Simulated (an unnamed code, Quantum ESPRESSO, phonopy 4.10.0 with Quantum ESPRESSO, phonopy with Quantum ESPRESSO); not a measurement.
# Li3SeCl (Pm-3m): converging finite-displacement phonons, part 2 of 2

Aim: how the phonons of Li3SeCl (Pm-3m) from displaced cells move with one setting.

Quantum ESPRESSO 7.5; DFT LDA, scalar-relativistic, plane waves, PseudoDojo norm-conserving pseudopotentials (first level; the others are named where they enter).

So far, highest optical zone-centre mode (no LO-TO term) (cm⁻¹): step 5 (force constants by phonopy, k mesh 5×5×5) 576.

The structure was built from a prototype and need not be the compound's stable phase.

## Step 7: From forces to phonons, k mesh 1×1×1

File phonons.py:

```python
import numpy as np
import phonopy

ph = phonopy.load('phonopy_disp.yaml', produce_fc=False, is_nac=False)
f = np.load('forces.npy')
ph.forces = f - f.mean(axis=1, keepdims=True)
ph.produce_force_constants()
ph.symmetrize_force_constants()
ph.run_qpoints([[0, 0, 0]])
print('THz', np.round(ph.qpoints.frequencies[0], 3))
ph.set_irreps([0, 0, 0], degeneracy_tolerance=0.05)
ph.show_irreps()
```

Launch:

```
$ python phonons.py
```

What it wrote:

```text
THz [-3.989 -3.989 -3.989 -0.    -0.     0.     7.387  7.387  7.387  8.279
  8.279  8.279 17.287 17.287 17.287]

-------------------------------
  Irreducible representations
-------------------------------
q-point: [0. 0. 0.]
Point group: m-3m
Point group at q-point: m-3m

Original rotation matrices:

     1         2         3         4         5         6
 --------  --------  --------  --------  --------  --------
  1  0  0  -1  0  0   0 -1  0   0  1  0  -1  0  0   1  0  0
  0  1  0   0 -1  0   1  0  0  -1  0  0   0 -1  0   0  1  0
  0  0  1   0  0 -1   0  0  1   0  0 -1   0  0  1   0  0 -1

     7         8         9        10        11        12
 --------  --------  --------  --------  --------  --------
[...]
13        14        15        16        17        18
 --------  --------  --------  --------  --------  --------
[...]
37        38        39        40        41        42
[...]
43        44        45        46        47        48
[...]
Transformation matrix:

 1.000  0.000  0.000
 0.000  1.000  0.000
[...]
C2        sgd       C3        S6        C4        S4
[...]
C3        S6        C2        sgd       C3        S6
[...]
C4        S4        C3        S6        C4        S4
[...]
C3        S6        C2        sgd       C3        S6
 --------  --------  --------  --------  --------  --------
[...]
C2        sgd       C3        S6        C4        S4
 --------  --------  --------  --------  --------  --------
[...]
0  0 -1   0  0  1   0  0 -1   0  0  1   0  0 -1   0  0  1
  0 -1  0   0  1  0  -1  0  0   1  0  0   0  1  0   0 -1  0

Character table:

  1 (  -3.989): T1u
    ( 3,   0.0) ( 3, 180.0) ( 1,   0.0) ( 1, 180.0) ( 1, 180.0) ( 1,   0.0)
    ( 1,   0.0) ( 1, 180.0) ( 1, 180.0) ( 1,   0.0) ( 1, 180.0) ( 1,   0.0)
    ( 1, 180.0) ( 1,   0.0) ( 1, 180.0) ( 1,   0.0) ( 0,   0.0) ( 0,   0.0)
[...]
4 (  -0.000): T1u
[...]
7 (   7.387): T2u
[...]
10 (   8.279): T1u
[...]
13 (  17.287): T1u
[...]
( 0,   0.0) ( 0,   0.0) ( 1, 180.0) ( 1,   0.0) ( 0,   0.0) ( 0,   0.0)
    ( 1, 180.0) ( 1,   0.0) ( 0,   0.0) ( 0,   0.0) ( 1,   0.0) ( 1, 180.0)
```

The highest optical mode goes from 575.7 cm⁻¹ in the first run to 576.6 cm⁻¹ in the same cell.

## Step 8: The two compared: Quantum ESPRESSO LDA PseudoDojo 78 (own cell), k 5x5x5 and Quantum ESPRESSO LDA PseudoDojo 78, k 1x1x1

Both runs label their modes, so like is set beside like.

Numbers from this step:

```yaml
root_mean_square_difference: 220.8 cm⁻¹
largest_difference: 407.9 cm⁻¹
```

Optical modes, paired by symmetry label. Frequencies side by side, by row:

| q (reciprocal lattice) | mode | Quantum ESPRESSO LDA PseudoDojo 78 (own cell), k 5x5x5 (cm⁻¹) | Quantum ESPRESSO LDA PseudoDojo 78, k 1x1x1 (cm⁻¹) |
| --- | --- | --- | --- |
| 0 0 0 | 1 | -175.1 | -133.1 |
| 0 0 0 | 2 | -175.1 | -133.1 |
| 0 0 0 | 3 | -175.1 | -133.1 |
| 0 0 0 | 4 | -161.4 | 246.4 |
| 0 0 0 | 5 | -161.4 | 246.4 |
| 0 0 0 | 6 | -161.4 | 246.4 |
| 0 0 0 | 10 | 112.3 | 276.1 |
| 0 0 0 | 11 | 112.3 | 276.1 |
| 0 0 0 | 12 | 112.3 | 276.1 |
| 0 0 0 | 13 | 575.7 | 576.6 |
| 0 0 0 | 14 | 575.7 | 576.6 |
| 0 0 0 | 15 | 575.7 | 576.6 |

The largest difference on the solved modes is 407.9 cm⁻¹, 71 % of the first level's highest frequency, on a mode that goes from 161i to 246 cm⁻¹.

## Step 9: Forces on displaced atoms, k mesh 2×2×2

File forces.py:

```python
import os
import numpy as np
from ase.io import read, write
from ase.calculators.espresso import Espresso, EspressoProfile
from glob import glob

def calculator(label):
    return Espresso(profile=EspressoProfile(command='mpirun -n 4 pw.x', pseudo_dir=os.path.abspath('pseudo')), directory=label,
                    pseudopotentials={'Cl': 'Cl.upf', 'Se': 'Se.upf', 'Li': 'Li.upf'}, kpts=(2, 2, 2),
                    input_data=dict(ecutwfc=78.0, ecutrho=312.0, occupations='smearing', smearing='gaussian', degauss=0.002, conv_thr=1e-10,
                                    mixing_beta=0.7, electron_maxstep=200, tprnfor=True, tstress=False))

forces = []
for name in sorted(glob('POSCAR-*')):
    atoms = read(name, format='vasp')
    atoms.calc = calculator(name.replace('POSCAR', 'disp'))
    forces.append(atoms.get_forces())
    print(name, 'energy', round(atoms.get_potential_energy(), 6), 'eV  largest force', round(float(abs(forces[-1]).max()), 5), 'eV/A', flush=True)
np.save('forces.npy', np.array(forces))
```

File POSCAR:

```
Cl Se Li
 1.0000000000000000
     4.6698809999999993    0.0000000000000000    0.0000000000000000
     0.0000000000000000    4.6698809999999993    0.0000000000000000
     0.0000000000000000    0.0000000000000000    4.6698809999999993
 Cl  Se  Li 
   1   1   3
Direct
  0.0000000000000000  0.0000000000000000  0.0000000000000000
  0.5000000000000000  0.5000000000000000  0.5000000000000000
  0.5000000000000000  0.5000000000000000  0.0000000000000000
  0.5000000000000000  0.0000000000000000  0.5000000000000000
  0.0000000000000000  0.5000000000000000  0.5000000000000000
```

File displace.py:

```python
import phonopy
from phonopy.interface.calculator import read_crystal_structure, write_supercells_with_displacements

cell, info = read_crystal_structure('POSCAR', interface_mode='vasp')
ph = phonopy.Phonopy(cell, supercell_matrix=[1, 1, 1], primitive_matrix='P')
ph.generate_displacements(distance=0.02)
write_supercells_with_displacements('vasp', ph.supercell, ph.supercells_with_displacements)
ph.save('phonopy_disp.yaml')
print(len(ph.supercells_with_displacements), 'displaced supercells of', len(ph.supercell), 'atoms')
```

Launch:

```
$ python displace.py
$ python forces.py
```

What it wrote:

```text
POSCAR-001 energy -4330.895978 eV  largest force 0.0183 eV/A
POSCAR-002 energy -4330.894394 eV  largest force 0.15106 eV/A
POSCAR-003 energy -4330.895188 eV  largest force 0.11096 eV/A
```

The largest force components lie between 0.018 and 0.15 eV/Å.

## Step 10: From forces to phonons, k mesh 2×2×2

phonons.py is that of step 7.

Launch:

```
$ python phonons.py
```

What it wrote:

```text
THz [-5.606 -5.606 -5.606 -5.211 -5.211 -5.211 -0.    -0.     0.     3.183
  3.183  3.183 17.229 17.229 17.229]

-------------------------------
  Irreducible representations
-------------------------------
q-point: [0. 0. 0.]
Point group: m-3m
Point group at q-point: m-3m

Original rotation matrices:

     1         2         3         4         5         6
 --------  --------  --------  --------  --------  --------
  1  0  0  -1  0  0   0 -1  0   0  1  0  -1  0  0   1  0  0
  0  1  0   0 -1  0   1  0  0  -1  0  0   0 -1  0   0  1  0
  0  0  1   0  0 -1   0  0  1   0  0 -1   0  0  1   0  0 -1

     7         8         9        10        11        12
 --------  --------  --------  --------  --------  --------
[...]
13        14        15        16        17        18
 --------  --------  --------  --------  --------  --------
[...]
37        38        39        40        41        42
[...]
43        44        45        46        47        48
[...]
Transformation matrix:

 1.000  0.000  0.000
 0.000  1.000  0.000
[...]
C2        sgd       C3        S6        C4        S4
[...]
C3        S6        C2        sgd       C3        S6
[...]
C4        S4        C3        S6        C4        S4
[...]
C3        S6        C2        sgd       C3        S6
 --------  --------  --------  --------  --------  --------
[...]
C2        sgd       C3        S6        C4        S4
 --------  --------  --------  --------  --------  --------
[...]
0  0 -1   0  0  1   0  0 -1   0  0  1   0  0 -1   0  0  1
  0 -1  0   0  1  0  -1  0  0   1  0  0   0  1  0   0 -1  0

Character table:

  1 (  -5.606): T1u
    ( 3,   0.0) ( 3, 180.0) ( 1,   0.0) ( 1, 180.0) ( 1, 180.0) ( 1,   0.0)
    ( 1,   0.0) ( 1, 180.0) ( 1, 180.0) ( 1,   0.0) ( 1, 180.0) ( 1,   0.0)
    ( 1, 180.0) ( 1,   0.0) ( 1, 180.0) ( 1,   0.0) ( 0,   0.0) ( 0,   0.0)
[...]
4 (  -5.211): T2u
[...]
7 (  -0.000): T1u
[...]
10 (   3.183): T1u
[...]
13 (  17.229): T1u
[...]
( 0,   0.0) ( 0,   0.0) ( 1, 180.0) ( 1,   0.0) ( 0,   0.0) ( 0,   0.0)
    ( 1, 180.0) ( 1,   0.0) ( 0,   0.0) ( 0,   0.0) ( 1,   0.0) ( 1, 180.0)
```

The highest optical mode goes from 575.7 cm⁻¹ in the first run to 574.7 cm⁻¹ in the same cell.

## Step 11: The two compared: Quantum ESPRESSO LDA PseudoDojo 78 (own cell), k 5x5x5 and Quantum ESPRESSO LDA PseudoDojo 78, k 2x2x2

Numbers from this step:

```yaml
root_mean_square_difference: 9.14 cm⁻¹
largest_difference: 12.37 cm⁻¹
```

Optical modes, paired by symmetry label. Frequencies side by side, by row:

| q (reciprocal lattice) | mode | Quantum ESPRESSO LDA PseudoDojo 78 (own cell), k 5x5x5 (cm⁻¹) | Quantum ESPRESSO LDA PseudoDojo 78, k 2x2x2 (cm⁻¹) |
| --- | --- | --- | --- |
| 0 0 0 | 1 | -175.1 | -187 |
| 0 0 0 | 2 | -175.1 | -187 |
| 0 0 0 | 3 | -175.1 | -187 |
| 0 0 0 | 4 | -161.4 | -173.8 |
| 0 0 0 | 5 | -161.4 | -173.8 |
| 0 0 0 | 6 | -161.4 | -173.8 |
| 0 0 0 | 10 | 112.3 | 106.2 |
| 0 0 0 | 11 | 112.3 | 106.2 |
| 0 0 0 | 12 | 112.3 | 106.2 |
| 0 0 0 | 13 | 575.7 | 574.7 |
| 0 0 0 | 14 | 575.7 | 574.7 |
| 0 0 0 | 15 | 575.7 | 574.7 |

The largest difference on the solved modes is 12.4 cm⁻¹, 2.1 % of the first level's highest frequency, on a mode that goes from 161i to 174i cm⁻¹.

## Step 12: Displaced cells, k mesh 3×3×3

Edit forces.py of step 9 so:

```diff
@@ -7,4 +7,4 @@
 def calculator(label):
-    return Espresso(profile=EspressoProfile(command='mpirun -n 4 pw.x', pseudo_dir=os.path.abspath('pseudo')), directory=label,
-                    pseudopotentials={'Cl': 'Cl.upf', 'Se': 'Se.upf', 'Li': 'Li.upf'}, kpts=(2, 2, 2),
+    return Espresso(profile=EspressoProfile(command='mpirun -n 4 pw.x -nk 4', pseudo_dir=os.path.abspath('pseudo')), directory=label,
+                    pseudopotentials={'Cl': 'Cl.upf', 'Se': 'Se.upf', 'Li': 'Li.upf'}, kpts=(3, 3, 3),
                     input_data=dict(ecutwfc=78.0, ecutrho=312.0, occupations='smearing', smearing='gaussian', degauss=0.002, conv_thr=1e-10,
```

POSCAR is that of step 9.

displace.py is that of step 9.

Launch:

```
$ python displace.py
$ python forces.py
```

What it wrote:

```text
POSCAR-001 energy -4330.952841 eV  largest force 0.01959 eV/A
POSCAR-002 energy -4330.951246 eV  largest force 0.15547 eV/A
POSCAR-003 energy -4330.952072 eV  largest force 0.11132 eV/A
```

The largest force components lie between 0.020 and 0.16 eV/Å.

## Step 13: Force constants by phonopy, k mesh 3×3×3

phonons.py is that of step 10.

Launch:

```
$ python phonons.py
```

What it wrote:

```text
THz [-5.246 -5.246 -5.246 -4.838 -4.838 -4.838 -0.     0.     0.     3.362
  3.362  3.362 17.26  17.26  17.26 ]

-------------------------------
  Irreducible representations
-------------------------------
q-point: [0. 0. 0.]
Point group: m-3m
Point group at q-point: m-3m

Original rotation matrices:

     1         2         3         4         5         6
 --------  --------  --------  --------  --------  --------
  1  0  0  -1  0  0   0 -1  0   0  1  0  -1  0  0   1  0  0
  0  1  0   0 -1  0   1  0  0  -1  0  0   0 -1  0   0  1  0
  0  0  1   0  0 -1   0  0  1   0  0 -1   0  0  1   0  0 -1

     7         8         9        10        11        12
 --------  --------  --------  --------  --------  --------
[...]
13        14        15        16        17        18
 --------  --------  --------  --------  --------  --------
[...]
37        38        39        40        41        42
[...]
43        44        45        46        47        48
[...]
Transformation matrix:

 1.000  0.000  0.000
 0.000  1.000  0.000
[...]
C2        sgd       C3        S6        C4        S4
[...]
C3        S6        C2        sgd       C3        S6
[...]
C4        S4        C3        S6        C4        S4
[...]
C3        S6        C2        sgd       C3        S6
 --------  --------  --------  --------  --------  --------
[...]
C2        sgd       C3        S6        C4        S4
 --------  --------  --------  --------  --------  --------
[...]
0  0 -1   0  0  1   0  0 -1   0  0  1   0  0 -1   0  0  1
  0 -1  0   0  1  0  -1  0  0   1  0  0   0  1  0   0 -1  0

Character table:

  1 (  -5.246): T1u
    ( 3,   0.0) ( 3, 180.0) ( 1,   0.0) ( 1, 180.0) ( 1, 180.0) ( 1,   0.0)
    ( 1,   0.0) ( 1, 180.0) ( 1, 180.0) ( 1,   0.0) ( 1, 180.0) ( 1,   0.0)
    ( 1, 180.0) ( 1,   0.0) ( 1, 180.0) ( 1,   0.0) ( 0,   0.0) ( 0,   0.0)
[...]
4 (  -4.838): T2u
[...]
7 (  -0.000): T1u
[...]
10 (   3.362): T1u
[...]
13 (  17.260): T1u
[...]
( 0,   0.0) ( 0,   0.0) ( 1, 180.0) ( 1,   0.0) ( 0,   0.0) ( 0,   0.0)
    ( 1, 180.0) ( 1,   0.0) ( 0,   0.0) ( 0,   0.0) ( 1,   0.0) ( 1, 180.0)
```

The highest optical mode goes from 575.7 cm⁻¹ in the first run to 575.7 cm⁻¹ in the same cell.

## Step 14: Side by side: Quantum ESPRESSO LDA PseudoDojo 78 (own cell), k 5x5x5 and Quantum ESPRESSO LDA PseudoDojo 78, k 3x3x3

Modes are paired by rank here, not by symmetry.

Worked out from the results:

```
root-mean-square difference : 0.1 cm⁻¹
largest difference          : 0.17 cm⁻¹
```

Mode numbers are those of the first run; the acoustic modes at Γ are left out. Frequencies side by side, by row:

| q (reciprocal lattice) | mode | Quantum ESPRESSO LDA PseudoDojo 78 (own cell), k 5x5x5 (cm⁻¹) | Quantum ESPRESSO LDA PseudoDojo 78, k 3x3x3 (cm⁻¹) |
| --- | --- | --- | --- |
| 0 0 0 | 1 | -175.1 | -175 |
| 0 0 0 | 2 | -175.1 | -175 |
| 0 0 0 | 3 | -175.1 | -175 |
| 0 0 0 | 4 | -161.4 | -161.4 |
| 0 0 0 | 5 | -161.4 | -161.4 |
| 0 0 0 | 6 | -161.4 | -161.4 |
| 0 0 0 | 10 | 112.3 | 112.2 |
| 0 0 0 | 11 | 112.3 | 112.2 |
| 0 0 0 | 12 | 112.3 | 112.2 |
| 0 0 0 | 13 | 575.7 | 575.7 |
| 0 0 0 | 14 | 575.7 | 575.7 |
| 0 0 0 | 15 | 575.7 | 575.7 |

The largest difference on the solved modes is 0.17 cm⁻¹, 0.030 % of the first level's highest frequency.

## Step 15: Forces on displaced atoms, k mesh 4×4×4

Edit forces.py of step 12 so:

```diff
@@ -8,3 +8,3 @@
     return Espresso(profile=EspressoProfile(command='mpirun -n 4 pw.x -nk 4', pseudo_dir=os.path.abspath('pseudo')), directory=label,
-                    pseudopotentials={'Cl': 'Cl.upf', 'Se': 'Se.upf', 'Li': 'Li.upf'}, kpts=(3, 3, 3),
+                    pseudopotentials={'Cl': 'Cl.upf', 'Se': 'Se.upf', 'Li': 'Li.upf'}, kpts=(4, 4, 4),
                     input_data=dict(ecutwfc=78.0, ecutrho=312.0, occupations='smearing', smearing='gaussian', degauss=0.002, conv_thr=1e-10,
```

POSCAR is that of step 12.

displace.py is that of step 12.

Launch:

```
$ python displace.py
$ python forces.py
```

What it wrote:

```text
POSCAR-001 energy -4330.954897 eV  largest force 0.01963 eV/A
POSCAR-002 energy -4330.953302 eV  largest force 0.15553 eV/A
POSCAR-003 energy -4330.954128 eV  largest force 0.1113 eV/A
```

The largest force components lie between 0.020 and 0.16 eV/Å.

## Step 16: From forces to phonons, k mesh 4×4×4

phonons.py is that of step 13.

Launch:

```
$ python phonons.py
```

What it wrote:

```text
THz [-5.248 -5.248 -5.248 -4.841 -4.841 -4.841  0.     0.     0.     3.368
  3.368  3.368 17.259 17.259 17.259]

-------------------------------
  Irreducible representations
-------------------------------
q-point: [0. 0. 0.]
Point group: m-3m
Point group at q-point: m-3m

Original rotation matrices:

     1         2         3         4         5         6
 --------  --------  --------  --------  --------  --------
  1  0  0  -1  0  0   0 -1  0   0  1  0  -1  0  0   1  0  0
  0  1  0   0 -1  0   1  0  0  -1  0  0   0 -1  0   0  1  0
  0  0  1   0  0 -1   0  0  1   0  0 -1   0  0  1   0  0 -1

     7         8         9        10        11        12
 --------  --------  --------  --------  --------  --------
[...]
13        14        15        16        17        18
 --------  --------  --------  --------  --------  --------
[...]
37        38        39        40        41        42
[...]
43        44        45        46        47        48
[...]
Transformation matrix:

 1.000  0.000  0.000
 0.000  1.000  0.000
[...]
C2        sgd       C3        S6        C4        S4
[...]
C3        S6        C2        sgd       C3        S6
[...]
C4        S4        C3        S6        C4        S4
[...]
C3        S6        C2        sgd       C3        S6
 --------  --------  --------  --------  --------  --------
[...]
C2        sgd       C3        S6        C4        S4
 --------  --------  --------  --------  --------  --------
[...]
0  0 -1   0  0  1   0  0 -1   0  0  1   0  0 -1   0  0  1
  0 -1  0   0  1  0  -1  0  0   1  0  0   0  1  0   0 -1  0

Character table:

  1 (  -5.248): T1u
    ( 3,   0.0) ( 3, 180.0) ( 1,   0.0) ( 1, 180.0) ( 1, 180.0) ( 1,   0.0)
    ( 1,   0.0) ( 1, 180.0) ( 1, 180.0) ( 1,   0.0) ( 1, 180.0) ( 1,   0.0)
    ( 1, 180.0) ( 1,   0.0) ( 1, 180.0) ( 1,   0.0) ( 0,   0.0) ( 0,   0.0)
[...]
4 (  -4.841): T2u
[...]
7 (  -0.000): T1u
[...]
10 (   3.368): T1u
[...]
13 (  17.259): T1u
[...]
( 0,   0.0) ( 0,   0.0) ( 1, 180.0) ( 1,   0.0) ( 0,   0.0) ( 0,   0.0)
    ( 1, 180.0) ( 1,   0.0) ( 0,   0.0) ( 0,   0.0) ( 1,   0.0) ( 1, 180.0)
```

The highest optical mode goes from 575.7 cm⁻¹ in the first run to 575.7 cm⁻¹ in the same cell.

## Step 17: The two compared: Quantum ESPRESSO LDA PseudoDojo 78 (own cell), k 5x5x5 and Quantum ESPRESSO LDA PseudoDojo 78, k 4x4x4

Modes are paired by rank here, not by symmetry.

Worked out from the results:

```yaml
root_mean_square_difference: 0.02 cm⁻¹
largest_difference: 0.04 cm⁻¹
```

Mode numbers are those of the first run; the acoustic modes at Γ are left out. Frequencies side by side, by row:

| q (reciprocal lattice) | mode | Quantum ESPRESSO LDA PseudoDojo 78 (own cell), k 5x5x5 (cm⁻¹) | Quantum ESPRESSO LDA PseudoDojo 78, k 4x4x4 (cm⁻¹) |
| --- | --- | --- | --- |
| 0 0 0 | 1 | -175.1 | -175.1 |
| 0 0 0 | 2 | -175.1 | -175.1 |
| 0 0 0 | 3 | -175.1 | -175.1 |
| 0 0 0 | 4 | -161.4 | -161.5 |
| 0 0 0 | 5 | -161.4 | -161.5 |
| 0 0 0 | 6 | -161.4 | -161.5 |
| 0 0 0 | 10 | 112.3 | 112.3 |
| 0 0 0 | 11 | 112.3 | 112.3 |
| 0 0 0 | 12 | 112.3 | 112.3 |
| 0 0 0 | 13 | 575.7 | 575.7 |
| 0 0 0 | 14 | 575.7 | 575.7 |
| 0 0 0 | 15 | 575.7 | 575.7 |

The largest difference on the solved modes is 0.04 cm⁻¹, 0.0069 % of the first level's highest frequency.

## Step 18: The ladder

Results are set side by side.

Optical modes at the zone centre, no LO-TO term. Levels:

| level | volume (Å³/atom) | highest (cm⁻¹) | median (cm⁻¹) | lowest optical (cm⁻¹) | imaginary modes |
| --- | --- | --- | --- | --- | --- |
| Quantum ESPRESSO LDA PseudoDojo 78 (own cell), k 5x5x5 | 20.37 | 575.7 | -24.6 | -175.1 | 6 |
| Quantum ESPRESSO LDA PseudoDojo 78, k 1x1x1 | 20.37 | 576.6 | 261.3 | -133.1 | 3 |
| Quantum ESPRESSO LDA PseudoDojo 78, k 2x2x2 | 20.37 | 574.7 | -33.8 | -187 | 6 |
| Quantum ESPRESSO LDA PseudoDojo 78, k 3x3x3 | 20.37 | 575.7 | -24.6 | -175 | 6 |
| Quantum ESPRESSO LDA PseudoDojo 78, k 4x4x4 | 20.37 | 575.7 | -24.6 | -175.1 | 6 |

The highest mode spans 574.7 to 576.6 cm⁻¹ over the rows.

## Step 19: Outcome

| Item | Value |
| --- | --- |
| space group after relaxation | Pm-3m |
| highest and lowest optical mode, Quantum ESPRESSO LDA PseudoDojo 78 (own cell), k 5x5x5 | 576 and -175 cm⁻¹ |
| highest and lowest optical mode, Quantum ESPRESSO LDA PseudoDojo 78, k 1x1x1 | 577 and -133 cm⁻¹ |
| highest and lowest optical mode, Quantum ESPRESSO LDA PseudoDojo 78, k 2x2x2 | 575 and -187 cm⁻¹ |
| highest and lowest optical mode, Quantum ESPRESSO LDA PseudoDojo 78, k 3x3x3 | 576 and -175 cm⁻¹ |
| highest and lowest optical mode, Quantum ESPRESSO LDA PseudoDojo 78, k 4x4x4 | 576 and -175 cm⁻¹ |
| highest optical zone-centre mode (no LO-TO term) (first level) | 575.7 cm⁻¹ |

Of the settings tried, k 3x3x3 and k 4x4x4 hold all modes within 6 cm⁻¹ of the first run, whose highest mode lies at 576 cm⁻¹. With Quantum ESPRESSO LDA the optical modes of Li3SeCl at the zone centre run from 175i to 576 cm⁻¹, so the structure is a saddle point at this level. Without the LO-TO term the highest polar mode is the transverse one. Every level has imaginary modes at the zone centre, so this structure is a saddle point. Against the first run, k 4x4x4 comes nearest (0.0 cm⁻¹ at most) and k 1x1x1 is farthest (407.9 cm⁻¹). The first run is the reference of this series, not a converged limit; all members share its relaxed cell. These are harmonic frequencies at zero temperature: anharmonic shifts and linewidths and thermal expansion are left out. The unnamed code's run uses PAW files made for PBE under another functional. The structure is a hypothetical one, built on a prototype.

[Host names and launcher messages were left out of these logs when they were recorded.]

[Logs are printed without paths, hosts, clocks, repeated set-up lines and the standing remarks that a program may print on its own settings, such as how far it seeks lower states.]

[Hosts, paths, dates, database ids (printed as entryN), source tags and the programs' standing remarks are cut or masked in the printed files.]
